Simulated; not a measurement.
Computed results, one entry a study.

```xyz
5
Lattice="3.302 0.000 0.000 -1.651 2.860 0.000 0.000 0.000 33.200" Properties=species:S:1:pos:R:3 subject="Lattice dynamics of Ta2NF2 monolayer" method="DFT PBE, scalar-relativistic, plane waves, PAW; PAW set soft_1" program="unnamed code" settings_of_one_run="cutoff 420 eV, 12×12×1 k-mesh, 6×6×1 q-mesh, Methfessel-Paxton occupations, smearing width 0.2 eV, PAW set soft 1" cost="5 runs, 20 min in all on 8 threads of Arm Neoverse V2, shared host (the runs of this entry)" notes="Values taken over the cell’s volume include its vacuum. The program’s warnings: eigensolver not converged, symmetry narrowed by fft grid and vibrations at or below zero. With no gap, or one that is small against the smearing, the frequencies hang on the k mesh and the smearing, most of all near Kohn anomalies. The phonon runs are without spin polarisation, although the cell has an odd electron count. In a sheet or slab the interpolated bending branch near Γ is rough, since the rotational sum rule isn’t imposed. Spin-orbit coupling is left out, which can matter for the heavy elements here. A phonon run warned that its eigensolver left some bands unconverged in a pass. The starting cell was built on a prototype and not taken from a measurement. These are harmonic frequencies at zero temperature: anharmonic shifts, linewidths and thermal expansion are left out." space_group_after_relaxation_within_0p01_a="P-3m1" area_per_atom="1.89 Å²" electronic_character="no gap on this mesh" highest_optical_mode_at_the_zone_centre_no_lo_to_term="609 cm⁻¹" lowest_optical_zone_centre_mode="105 cm⁻¹" lowest_mode_on_the_q_mesh_acoustic_modes_at_gamma_apart="-122 cm⁻¹" highest_frequency_on_the_path_or_at_a_solved_wavevector="609 cm⁻¹" imaginary_modes_on_the_6x6x1_q_mesh="yes"
N     0.000    0.000   10.000
Ta    0.000    1.907   10.991
Ta    1.651    0.953    9.009
F     1.651    0.953   12.323
F     0.000    1.907    7.677
```

[Logs are printed without paths, hosts, clocks, repeated set-up lines and the standing remarks that a program may print on its own settings, such as how far it seeks lower states.]

[Hosts, paths, dates, database ids (printed as entryN), source tags and the programs' standing remarks are cut or masked in the printed files.]
